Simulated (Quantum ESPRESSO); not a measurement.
Records of electronic-structure calculations.

## Effective band structure of InGa3P4 (In on 25 % of the Ga sites, one arrangement)

It takes space group Amm2 (No. 38, orthorhombic). The conventional cell has a = 3.928 Å, b = 7.857 Å, c = 11.111 Å, α = 90.00°, β = 90.00°, γ = 90.00°. Nearest to In lie 4 P at 2.48 to 2.50 Å. Nearest to Ga lie 4 P at 2.34 to 2.41 Å. Nearest to Ga lie 4 P at 2.37 to 2.41 Å. Nearest to P lie 2 Ga at 2.34 Å and 2 In at 2.48 Å. Nearest to P lie 3 Ga at 2.37 Å and 1 In at 2.50 Å. Nearest to P lie 4 Ga at 2.41 Å. It derives from GaP. Farther neighbours are not listed.

| Quantity | Value |
| --- | --- |
| method | DFT, LDA, plane waves, ultrasoft GBRV pseudopotentials, scalar-relativistic |
| program | Quantum ESPRESSO 7.5 |
| settings of one run | cutoff 544.2 eV, 4×4×4 k-mesh, fd occupations, smearing width 0.02 eV, gbrv-lda-1.5, 108 bands, photon energies (21.2, 60, 400, 1486.7, 5414.7) eV, gaussian fwhm 0.45 eV, lorentzian fwhm at zero 0.05 eV, sample temperature 300 K, light linear, analyser angle 10 deg from the beam (unpolarised) or the polarisation (linear), emission gaussian fwhm 0.5 eV, DOS method Gaussian |
| cost | 4 runs, 16 min in all on 8 MPI ranks of Arm Neoverse V2, shared host (the runs of this entry) |
| notes | The structure was built from a prototype and need not be the compound’s stable phase. At 1486.7 eV the valence spectrum has its highest listed peaks within 13 eV at 2.3 eV (mixed, P 3p leading), 3.2 eV (mixed, P 3p leading), 6.4 eV (Ga 4s), 9.8 eV (P 3s) and 10.2 eV (P 3s), and the deeper Ga 3d line at 14.7 eV is higher still (without the spin–orbit splitting that a measurement shows). Spin–orbit coupling is left out, which matters for the heavy atoms here. Semilocal Kohn–Sham gaps are too small. |
| least gap of the main run, on its meshes and path | 0.91 eV |
| valence top among the solved points | 0.00 eV, weight 0.92 at (0.00, 0.00, 0.00) of the small cell's zone |
| conduction bottom among the solved points | 0.91 eV, weight 0.69 at (0.00, 0.00, 0.00) of the small cell's zone |
| weight of the stored levels near the edges (6 eV each way at most) held by levels of under half a state | 25 %, in 8.2 levels a point |

In InGa3P4 (In on 25 % of the Ga sites, one arrangement), 56 % of the unfolded weight of the stored levels near the edges (6 eV each way at most) lies in levels of weight 0.8 or more, which follow one band of the small cell, and 25 % in levels under 0.5; close or degenerate levels can share a band's weight without a visible splitting, and the cell has a gap of 0.91 eV. At 21.2 eV the valence spectrum has its highest listed peaks within 10.8 eV at 2.4 eV (P 3p), 3.1 eV (P 3p), 6.4 eV (P 3p) and 9.8 eV (mixed, Ga 4p leading).

[Hosts, paths, dates, database ids (printed as entryN), source tags and the programs' standing remarks are cut or masked in the printed files.]

[Maps of the electrostatic potential energy from the unnamed code leave out the sawtooth potential of an applied field or a dipole correction, so their vacuum need not be flat; work functions include it.]
